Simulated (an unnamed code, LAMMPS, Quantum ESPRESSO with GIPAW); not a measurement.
# NMR parameters of a model of fluorophosphate glass, P4AlNa3Li3F9O10, part 2 of 3

LAMMPS, the unnamed code and Quantum ESPRESSO with GIPAW; PBE.

So far: Melt and quench; Relaxing the model.

## (2) Relaxing the model (continued)

Level of this step: DFT, PBE, plane waves, PAW, scalar-relativistic, relaxation; PAW set soft_1 (unnamed code).

The steps of the relaxation (22 of 96):

| step | energy less that of the first step (eV) | largest force component (eV/Å) | pressure (GPa) | volume (Å³) |
| --- | --- | --- | --- | --- |
| 1 | 0.0000 | 3.1681 | -0.32 | 364.66 |
| 6 | -3.8822 | 0.7253 | -0.76 | 381.49 |
| 10 | -4.5008 | 0.3026 | 0.19 | 380.64 |
| 15 | -5.1022 | 0.2766 | -0.03 | 379.25 |
| 19 | -5.3042 | 0.2609 | 0.00 | 379.93 |
| 24 | -5.3753 | 0.2113 | -0.09 | 381.95 |
| 28 | -5.4320 | 0.2253 | -0.12 | 384.67 |
| 33 | -5.6168 | 0.3515 | -0.07 | 389.53 |
| 37 | -5.6506 | 0.1858 | -0.02 | 388.93 |
| 42 | -5.7879 | 0.2647 | -0.20 | 393.13 |
| 46 | -6.0262 | 0.4092 | -0.08 | 397.62 |
| 51 | -6.4167 | 0.3609 | -0.13 | 406.89 |
| 55 | -6.4488 | 0.0989 | 0.08 | 403.60 |
| 60 | -6.4759 | 0.2695 | -0.16 | 400.61 |
| 64 | -6.6149 | 0.1743 | 0.13 | 396.22 |
| 69 | -6.6559 | 0.1052 | 0.02 | 400.41 |
| 73 | -6.6832 | 0.6079 | -0.08 | 400.76 |
| 78 | -6.8600 | 0.6612 | -0.08 | 403.21 |
| 82 | -6.9894 | 0.5049 | -0.10 | 405.67 |
| 87 | -7.0282 | 0.0682 | -0.04 | 403.95 |
| 91 | -7.3441 | 0.2017 | -0.07 | 420.99 |
| 96* | -7.4172 | 0.0270 | 0.11 | 420.82 |

Relaxation steps marked * repeat the geometry before them on a plane-wave basis chosen anew for their cell, so energy and pressure can jump there. Other such steps can lie between the rows shown. Relaxation steps 18, 22, 34, 65, 74, 77, 92, 94 were tried and not accepted.

| cell as run | before | after | change |
| --- | --- | --- | --- |
| a (Å) | 7.144 | 6.908 | -3.3 % |
| b (Å) | 7.144 | 8.036 | +12.5 % |
| c (Å) | 7.144 | 7.604 | +6.4 % |
| α (°) | 90.00 | 88.51 | -1.7 % |
| β (°) | 90.00 | 85.90 | -4.6 % |
| γ (°) | 90.00 | 88.79 | -1.3 % |
| volume (Å³/atom) | 12.16 | 14.03 | +15.4 % |

The atoms that moved most (Å, as changes of fractional coordinates times the final cell):

| atom | dx | dy | dz | length |
| --- | --- | --- | --- | --- |
| Na7 | 0.424 | 1.406 | 1.420 | 2.043 |
| Li11 | -0.489 | -1.642 | -0.720 | 1.859 |
| F17 | 0.077 | 1.514 | -0.919 | 1.772 |
| O23 | 0.437 | 0.796 | 1.379 | 1.651 |
| F16 | -0.438 | -0.470 | -1.468 | 1.602 |
| F18 | -0.348 | -0.999 | -1.155 | 1.566 |
| Li9 | -1.411 | -0.641 | -0.211 | 1.564 |
| F12 | 0.062 | -0.713 | -1.332 | 1.512 |

Final coordinates:

```cif
data_structure
_symmetry_space_group_name_H-M 'P 1'
_symmetry_Int_Tables_number 1
_cell_length_a 6.9082
_cell_length_b 8.0363
_cell_length_c 7.6035
_cell_angle_alpha 88.510
_cell_angle_beta 85.902
_cell_angle_gamma 88.789
_cell_volume 420.82
loop_
_atom_site_label
_atom_site_type_symbol
_atom_site_fract_x
_atom_site_fract_y
_atom_site_fract_z
_atom_site_occupancy
P1 P 0.46668 0.88847 0.40423 1
P2 P 0.34726 0.41156 0.42929 1
P3 P 0.17395 0.69323 0.64527 1
P4 P 0.76728 0.80164 0.63103 1
Al5 Al 0.68644 0.18950 0.56649 1
Na6 Na 0.75324 0.73721 0.08446 1
Na7 Na 0.40131 0.04439 0.99864 1
Na8 Na 0.56246 0.44859 0.84536 1
Li9 Li 0.92756 0.07023 0.85479 1
Li10 Li 0.86317 0.22336 0.13845 1
Li11 Li 0.01700 0.39251 0.87232 1
F12 F 0.09996 0.81936 0.81282 1
F13 F 0.36448 0.37357 0.22806 1
F14 F 0.51407 0.17818 0.75720 1
F15 F 0.84364 0.29822 0.70579 1
F16 F 0.75531 0.02589 0.04338 1
F17 F 0.20348 0.27768 0.50019 1
F18 F 0.84411 0.21614 0.37709 1
F19 F 0.81156 0.45154 0.03685 1
F20 F 0.10031 0.19177 0.97393 1
O21 O 0.96309 0.70079 0.56628 1
O22 O 0.23020 0.54843 0.76200 1
O23 O 0.30760 0.84371 0.56773 1
O24 O 0.81351 0.98498 0.63840 1
O25 O 0.24590 0.58119 0.43721 1
O26 O 0.51294 0.06723 0.43309 1
O27 O 0.66583 0.72094 0.78936 1
O28 O 0.65354 0.77288 0.45479 1
O29 O 0.41458 0.83979 0.22684 1
O30 O 0.54108 0.39378 0.50348 1
```

## (3) Field gradients

Nuclei with spin above ½ feel the field gradient, which sets the width and offset of their lines. It is a ground-state property, so one SCF run gives it.

This step: DFT, PBE, plane waves, PAW, scalar-relativistic, field gradients; PAW set soft_1, on the relaxed atoms.

The input, input.yaml:

```yaml
crystal:
  lattice:
    - [6.90297746, 0.07677991, 0.25832868]
    - [0.07677991, 8.03533247, 0.10037001]
    - [0.25832868, 0.10037001, 7.59847758]
  atoms:
    - { symbol: P, position: [0.46667816, 0.88846907, 0.4042339] }
    - { symbol: P, position: [0.34726301, 0.41156001, 0.42928609] }
[... 22 atom lines left out ...]
    - { symbol: O, position: [0.24590322, 0.58119413, 0.43721256] }
    - { symbol: O, position: [0.51294475, 0.06722606, 0.43309086] }
    - { symbol: O, position: [0.66582852, 0.7209412, 0.78936228] }
    - { symbol: O, position: [0.65353822, 0.77287593, 0.45478778] }
    - { symbol: O, position: [0.41458436, 0.83979143, 0.226841] }
    - { symbol: O, position: [0.54107816, 0.39378339, 0.50348483] }
  symmetry: { detect: false }
kpoints:
  mp_grid: { grid: [2, 2, 2] }
scf:
  occupations: { method: fixed }
hamiltonian:
  xc: pbe
  pseudopotentials: { kind: paw, frozen_core: stored, paw: { folder: soft_1 } }
output:
  forces: true
  stress: true
  efg:
    quadrupole_moments_barn: { Al: 0.1466, Na: 0.104, Li: -0.0401, O: -0.02558 }
  write_density: true
  write_potential: true
  elf: true
  volumetric_format: npy
```

Started as:

```
> dft run input.yaml --threads 4 --pin off --max-ram 14336MiB --backend cpu --events-out ev --progress --plain --runs-dir out
```

Numbers of over 12 decimals in the logs are rounded to 6 here.

The program printed:

```text
[... set-up, SCF cycles and energies left out ...]
--- PAW observables at the nuclei: V_zz in 10²¹ V/m², potentials from the cell's mean, atoms counted from 1 ---
  atom   1  P  V_zz =    -8.010021   η = 0.5295   by run symmetry: not_imposed
            electrostatic potential = -1484.727795 V   contact ρ = none
  atom   2  P  V_zz =    -6.600724   η = 0.6293   by run symmetry: not_imposed
            electrostatic potential = -1483.707557 V   contact ρ = none
  atom   3  P  V_zz =    -7.676222   η = 0.8149   by run symmetry: not_imposed
            electrostatic potential = -1483.119861 V   contact ρ = none
  atom   4  P  V_zz =    -6.738124   η = 0.3523   by run symmetry: not_imposed
            electrostatic potential = -1484.558593 V   contact ρ = none
  atom   5  Al V_zz =    -2.453883   η = 0.6951   by run symmetry: not_imposed   C_q = -8.6985 MHz
            electrostatic potential = -1223.046367 V   contact ρ = none
  atom   6  Na V_zz =    -1.595127   η = 0.6510   by run symmetry: not_imposed   C_q = -4.0113 MHz
            electrostatic potential = -975.110612 V   contact ρ = none
  atom   7  Na V_zz =    +2.016000   η = 0.5033   by run symmetry: not_imposed   C_q = +5.0697 MHz
            electrostatic potential = -975.451784 V   contact ρ = none
  atom   8  Na V_zz =    +1.392744   η = 0.3069   by run symmetry: not_imposed   C_q = +3.5023 MHz
            electrostatic potential = -975.451777 V   contact ρ = none
  atom   9  Li V_zz =    +0.251538   η = 0.2759   by run symmetry: not_imposed   C_q = -0.2439 MHz
            electrostatic potential = -166.063326 V   contact ρ = none
  atom  10  Li V_zz =    +0.154371   η = 0.2342   by run symmetry: not_imposed   C_q = -0.1497 MHz
            electrostatic potential = -166.528825 V   contact ρ = none
  atom  11  Li V_zz =    +0.108354   η = 0.9256   by run symmetry: not_imposed   C_q = -0.1051 MHz
            electrostatic potential = -166.088408 V   contact ρ = none
  atom  12  F  V_zz =   +18.098850   η = 0.1310   by run symmetry: not_imposed
            electrostatic potential = -732.536037 V   contact ρ = none
  atom  13  F  V_zz =   +18.585423   η = 0.0604   by run symmetry: not_imposed
            electrostatic potential = -731.116345 V   contact ρ = none
  atom  14  F  V_zz =    +7.655901   η = 0.3777   by run symmetry: not_imposed
            electrostatic potential = -734.480226 V   contact ρ = none
  atom  15  F  V_zz =    +7.575951   η = 0.5178   by run symmetry: not_imposed
            electrostatic potential = -734.137940 V   contact ρ = none
  atom  16  F  V_zz =    +1.730453   η = 0.7999   by run symmetry: not_imposed
            electrostatic potential = -735.353173 V   contact ρ = none
  atom  17  F  V_zz =   +18.505684   η = 0.1067   by run symmetry: not_imposed
            electrostatic potential = -731.439292 V   contact ρ = none
  atom  18  F  V_zz =    +8.448300   η = 0.0728   by run symmetry: not_imposed
            electrostatic potential = -734.676023 V   contact ρ = none
  atom  19  F  V_zz =    -1.765410   η = 0.5855   by run symmetry: not_imposed
            electrostatic potential = -735.211406 V   contact ρ = none
  atom  20  F  V_zz =    +1.356604   η = 0.5382   by run symmetry: not_imposed
            electrostatic potential = -735.023791 V   contact ρ = none
  atom  21  O  V_zz =   +14.751960   η = 0.2828   by run symmetry: not_imposed   C_q = -9.1244 MHz
            electrostatic potential = -615.257586 V   contact ρ = none
  atom  22  O  V_zz =   +10.646218   η = 0.7593   by run symmetry: not_imposed   C_q = -6.5849 MHz
            electrostatic potential = -617.209620 V   contact ρ = none
  atom  23  O  V_zz =   +15.651324   η = 0.0607   by run symmetry: not_imposed   C_q = -9.6807 MHz
            electrostatic potential = -615.296471 V   contact ρ = none
  atom  24  O  V_zz =   +10.267888   η = 0.3953   by run symmetry: not_imposed   C_q = -6.3509 MHz
            electrostatic potential = -616.719948 V   contact ρ = none
  atom  25  O  V_zz =   +12.352585   η = 0.4093   by run symmetry: not_imposed   C_q = -7.6403 MHz
            electrostatic potential = -616.129706 V   contact ρ = none
  atom  26  O  V_zz =   +10.383819   η = 0.2980   by run symmetry: not_imposed   C_q = -6.4226 MHz
            electrostatic potential = -617.038389 V   contact ρ = none
  atom  27  O  V_zz =    +8.545042   η = 0.1393   by run symmetry: not_imposed   C_q = -5.2853 MHz
            electrostatic potential = -617.223630 V   contact ρ = none
  atom  28  O  V_zz =   +12.741533   η = 0.6943   by run symmetry: not_imposed   C_q = -7.8809 MHz
            electrostatic potential = -615.284901 V   contact ρ = none
  atom  29  O  V_zz =    +8.708149   η = 0.3038   by run symmetry: not_imposed   C_q = -5.3862 MHz
            electrostatic potential = -617.377629 V   contact ρ = none
  atom  30  O  V_zz =   +10.047115   η = 0.1237   by run symmetry: not_imposed   C_q = -6.2144 MHz
            electrostatic potential = -616.532237 V   contact ρ = none
--- Band table (eV; the first three rows and the last of 8) ---
[...]
```

Elapsed: 15 s, on 4 threads of Arm Neoverse V1, shared host; peak memory 1.4 GiB; 59 s of CPU time.

The largest coupling is 9.7 MHz, on O23 (bridging P-O-P).

## (4) Ground state in pw.x

gipaw.x reads the ground state of pw.x, so the SCF is repeated there with files that carry the core reconstruction and a tight threshold.

A patched development version of Quantum ESPRESSO. The PAW files were made with ld1.x from the pslibrary 1.0.0 recipes, with GIPAW reconstruction switched on.

The input, run_scf.py:

```
from ase import Atoms
from ase.calculators.espresso import Espresso, EspressoProfile

atoms = Atoms(
    ['P', 'P', 'P', 'P', 'Al', 'Na', 'Na', 'Na', 'Li', 'Li', 'Li', 'F', 'F', 'F', 'F', 'F', 'F', 'F', 'F', 'F', 'O', 'O', 'O', 'O', 'O', 'O', 'O', 'O', 'O', 'O'],
    cell=[
        [6.90297746, 0.07677991, 0.25832868],
        [0.07677991, 8.03533247, 0.10037001],
        [0.25832868, 0.10037001, 7.59847758],
    ],
    scaled_positions=[
        [0.46667816, 0.88846907, 0.40423390],
        [0.34726301, 0.41156001, 0.42928609],
        [0.17394910, 0.69323321, 0.64527311],
        [0.76727973, 0.80163817, 0.63103202],
        [0.68643937, 0.18950190, 0.56648519],
        [0.75323934, 0.73720693, 0.08446292],
        [0.40130529, 1.04438947, 0.99863592],
        [0.56245640, 0.44859376, 0.84536160],
        [-0.07244230, 0.07023259, 0.85478661],
        [0.86317205, 0.22335753, 0.13845438],
        [0.01700308, 0.39251384, 0.87231857],
        [0.09995873, 0.81935819, 0.81282100],
        [0.36447743, 0.37357442, 0.22805919],
        [0.51406592, 0.17818046, 0.75719734],
        [0.84363814, 0.29822103, 0.70579286],
        [0.75530593, 0.02589180, 0.04338352],
        [0.20347534, 0.27768231, 0.50019160],
        [0.84410619, 0.21613884, 0.37708553],
        [0.81155522, 0.45154399, 0.03684579],
        [0.10031000, 0.19176710, -0.02606881],
        [0.96309458, 0.70079200, 0.56627895],
        [0.23020470, 0.54842899, 0.76199618],
        [0.30760321, 0.84371077, 0.56772710],
        [0.81350917, 0.98497849, 0.63839514],
        [0.24590322, 0.58119413, 0.43721256],
        [0.51294475, 0.06722606, 0.43309086],
        [0.66582852, 0.72094120, 0.78936228],
        [0.65353822, 0.77287593, 0.45478778],
        [0.41458436, 0.83979143, 0.22684100],
        [0.54107816, 0.39378339, 0.50348483],
    ],
    pbc=True,
)
atoms.calc = Espresso(
    profile=EspressoProfile(command='mpirun -np 4 pw.x -nk 2', pseudo_dir='./'),
    pseudopotentials={
        'P': 'P.pbe-n-kjpaw_psl.1.0.0-gipaw.UPF',
        'Al': 'Al.pbe-n-kjpaw_psl.1.0.0-gipaw.UPF',
        'Na': 'Na.pbe-spn-kjpaw_psl.1.0.0-gipaw.UPF',
        'Li': 'Li.pbe-sl-kjpaw_psl.1.0.0-gipaw.UPF',
        'F': 'F.pbe-n-kjpaw_psl.1.0.0-gipaw.UPF',
        'O': 'O.pbe-n-kjpaw_psl.1.0.0-gipaw.UPF',
    },
    input_data={
        'control': {'calculation': 'scf', 'prefix': 'x', 'outdir': './tmp/'},
        'system': {'ecutwfc': 70, 'ecutrho': 420, 'nbnd': 91, 'nosym': True},
        'electrons': {'conv_thr': 1.0e-09, 'mixing_beta': 0.7, 'electron_maxstep': 100},
    },
    kpts=(2, 2, 2),
    koffset=(1, 1, 1),
)
print('energy', atoms.get_potential_energy(), 'eV')
```

Started as:

```
> python run_scf.py
```

The program printed:

```text
Warning: card &CELL ignored
Warning: card &FCP ignored
Warning: card &RISM ignored

     bravais-lattice index     =            0
     lattice parameter (alat)  =      13.0547  a.u.
     unit-cell volume          =    2839.8587 (a.u.)^3
     number of atoms/cell      =           30
     number of atomic types    =            6
     number of electrons       =       182.00
     number of Kohn-Sham states=           91
     kinetic-energy cutoff     =      70.0000  Ry
     charge density cutoff     =     420.0000  Ry
     scf convergence threshold =      1.0E-09
     mixing beta               =       0.7000
     number of iterations used =            8  plain     mixing
     Exchange-correlation= SLA-PW-PBX-PBC
                           (   1   4   3   4   0   0   0)
[...]
P                 5.00    30.97376     P ( 1.00)
     Al                3.00    26.98154     Al( 1.00)
     Na                9.00    22.98977     Na( 1.00)
     Li                3.00     6.94000     Li( 1.00)
     F                 7.00    18.99840     F ( 1.00)
     O                 6.00    15.99900     O ( 1.00)

     No symmetry found
[...]
number of k points=     4
[...]
Dense  grid:   412799 G-vectors     FFT dimensions: (  90, 100,  96)

     Smooth grid:   224757 G-vectors     FFT dimensions: (  72,  81,  80)

     Check: negative core charge=   -0.000001

     Initial potential from superposition of free atoms

     starting charge     181.9644, renormalised to     182.0000
     Starting wfcs are  126 randomized atomic wfcs

     Self-consistent Calculation

     iteration #  1     ecut=    70.00 Ry     beta= 0.70
     Davidson diagonalization with overlap
     ethr =  1.00E-02,  avg # of iterations =  2.0

     total energy              =   -1583.94989286 Ry
     estimated scf accuracy    <       6.83936350 Ry

     iteration #  2     ecut=    70.00 Ry     beta= 0.70
     Davidson diagonalization with overlap
     ethr =  3.76E-03,  avg # of iterations =  8.0

     total energy              =   -1587.01632128 Ry
     estimated scf accuracy    <       5.75872474 Ry

     iteration #  3     ecut=    70.00 Ry     beta= 0.70
     Davidson diagonalization with overlap
     ethr =  3.16E-03,  avg # of iterations =  2.0

     total energy              =   -1587.47943641 Ry
     estimated scf accuracy    <       1.00372650 Ry

     iteration #  4     ecut=    70.00 Ry     beta= 0.70
     Davidson diagonalization with overlap
     ethr =  5.51E-04,  avg # of iterations =  6.2

     total energy              =   -1588.07413740 Ry
     estimated scf accuracy    <       0.26620101 Ry

     iteration #  5     ecut=    70.00 Ry     beta= 0.70
     Davidson diagonalization with overlap
     ethr =  1.46E-04,  avg # of iterations =  2.0

     total energy              =   -1588.05114612 Ry
     estimated scf accuracy    <       0.07330949 Ry

     iteration #  6     ecut=    70.00 Ry     beta= 0.70
     Davidson diagonalization with overlap
     ethr =  4.03E-05,  avg # of iterations =  9.0

     total energy              =   -1588.11396696 Ry
     estimated scf accuracy    <       0.25103321 Ry

[...]
total energy              =   -1588.12112563 Ry
[...]
iteration # 23     ecut=    70.00 Ry     beta= 0.70
     Davidson diagonalization with overlap
     ethr =  1.14E-11,  avg # of iterations =  9.0

     total energy              =   -1588.12112566 Ry
     estimated scf accuracy    <       0.00000001 Ry

     iteration # 24     ecut=    70.00 Ry     beta= 0.70
     Davidson diagonalization with overlap
     ethr =  6.09E-12,  avg # of iterations =  2.0

     total energy              =   -1588.12112566 Ry
     estimated scf accuracy    <          5.4E-09 Ry

     iteration # 25     ecut=    70.00 Ry     beta= 0.70
     Davidson diagonalization with overlap
     ethr =  2.99E-12,  avg # of iterations =  4.5

     End of self-consistent calculation
     [one-electron energies left out]

!    total energy              =   -1588.12112566 Ry
     total all-electron energy =     -7547.956347 Ry
     estimated scf accuracy    <          6.9E-10 Ry

     The total energy is the sum of the following terms:
     one-electron contribution =    -832.41450785 Ry
     hartree contribution      =     503.31773566 Ry
     xc contribution           =    -238.63779408 Ry
     ewald contribution        =    -576.27669747 Ry
     one-center paw contrib.   =    -444.10986191 Ry

     convergence has been achieved in  25 iterations
[...]
JOB DONE.
```

(Continued in part 3 of 3.)

[Banner, clock, file and message-heading lines were taken out of the pw.x and gipaw.x logs.]

[Logs are printed without paths, hosts, clocks, repeated set-up lines and the standing remarks that a program may print on its own settings, such as how far it seeks lower states.]

[Hosts, paths, dates, database ids (printed as entryN), source tags and the programs' standing remarks are cut or masked in the printed files.]

[Where a shifted k mesh is named, it is that of the shielding runs; field gradients and relaxations by the unnamed code can have run on the unshifted mesh.]

[This study's Quantum ESPRESSO runs used a patched development version (8.0dev).]
